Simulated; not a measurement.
System: SiTe2 monolayer (1T).

The cell holds 3 atoms: 1 Si and 2 Te. Cell: a = 3.714 Å, b = 3.714 Å, c = 30.424 Å, α = 90.0°, β = 90.0°, γ = 120.0°. Vacuum lies along c.

```xyz
3
Lattice="3.7142 0.0000 0.0000 -1.8571 3.2166 0.0000 0.0000 0.0000 30.4240" Properties=species:S:1:pos:R:3
Si    0.0000    0.0000   10.0000
Te    0.0000    2.1444   11.6105
Te    1.8571    1.0722    8.3895
```

Method: DFT LDA, scalar-relativistic, plane waves, PAW; PAW set soft_1. Run with cutoff 420 eV, 18×18×1 k-mesh, 6×6×1 q-mesh, Methfessel-Paxton occupations, smearing width 0.2 eV, PAW set soft 1. Values taken over the cell's volume include its vacuum. With no gap, or one that is small against the smearing, the frequencies hang on the k mesh and the smearing, most of all near Kohn anomalies. In a sheet or slab the interpolated bending branch near Γ is rough, since the rotational sum rule isn't imposed. Spin-orbit coupling is left out, which can matter for the heavy elements here. The PAW files were made for PBE and serve the other functionals too. A phonon run warned that its eigensolver left some bands unconverged in a pass. The starting cell was built on a prototype and not taken from a measurement.

Interpolated from a 6×6×1 q mesh.

Question: What does the calculation give for the phonon branches?

With 3 atoms in the cell there are 9 branches, three of them acoustic and zero at Γ. The masses differ by a factor of 4.5 (Te against Si): the 3 top branches, three for each Si, split off, and on this path no mode lies between 149 and 205 cm⁻¹. The highest branch reaches 316 cm⁻¹ on this path, at M. No branch goes imaginary on this path.

The phonon branches at the labelled points (cm⁻¹):

```
  point  branch 1  branch 2  branch 3  branch 4  branch 5  branch 6  branch 7  branch 8  branch 9
      Γ         0         0         0        84        84       149       205       205       303
halfway        24        43        79        83       112       134       226       257       277
      M        52        67        86       102       116       123       240       249       316
halfway        60        85       100       104       114       115       238       252       307
      K        54       102       105       105       109       109       226       283       283
halfway        32        65        85       102       110       131       231       265       281
      Γ         0         0         0        84        84       149       205       205       303
```

The phonon branches as a text plot (rows in cm⁻¹):

```
    310 |               ************
    296 |***          **            ****   *********         ****
    283 |   ****  ****                  ***         **     **
    270 |       **                   ***   ****     *******
    257 |       ********           **          *****
    244 |     **        ************           ***       **
    231 |         ********          ***********   *******  **
    217 |   ******                                       *******
    204 |***                                                 ****
    191 |
    178 |
    165 |
    152 |*****                                               ****
    138 |     ******                                  *******
    125 |           **************             *******
    112 |       *****************************************
     99 |   ****        *************************************
     86 |***********************   **          ***  **   ********
     72 |       ****  **    *** ***               **  ***
     59 |     **        ****  *****************     **   **
     46 |   **    ************                 *****  ***  **
     33 |     ****  **                              **   **
     20 | ****  ****                                  ***  *****
      7 |*******                                         ********
         Γ                   M           K                      Γ
```

Cost of the run (DFPT phonons, LDA, SiTe2, 3 atoms, k-mesh 18×18×1, cutoff 420 eV, q-mesh 6×6×1): 18 min of wall time on 8 threads of Arm Neoverse V1, shared host.

[Logs are printed without paths, hosts, clocks, repeated set-up lines and the standing remarks that a program may print on its own settings, such as how far it seeks lower states.]

[Hosts, paths, dates, database ids (printed as entryN), source tags and the programs' standing remarks are cut or masked in the printed files.]
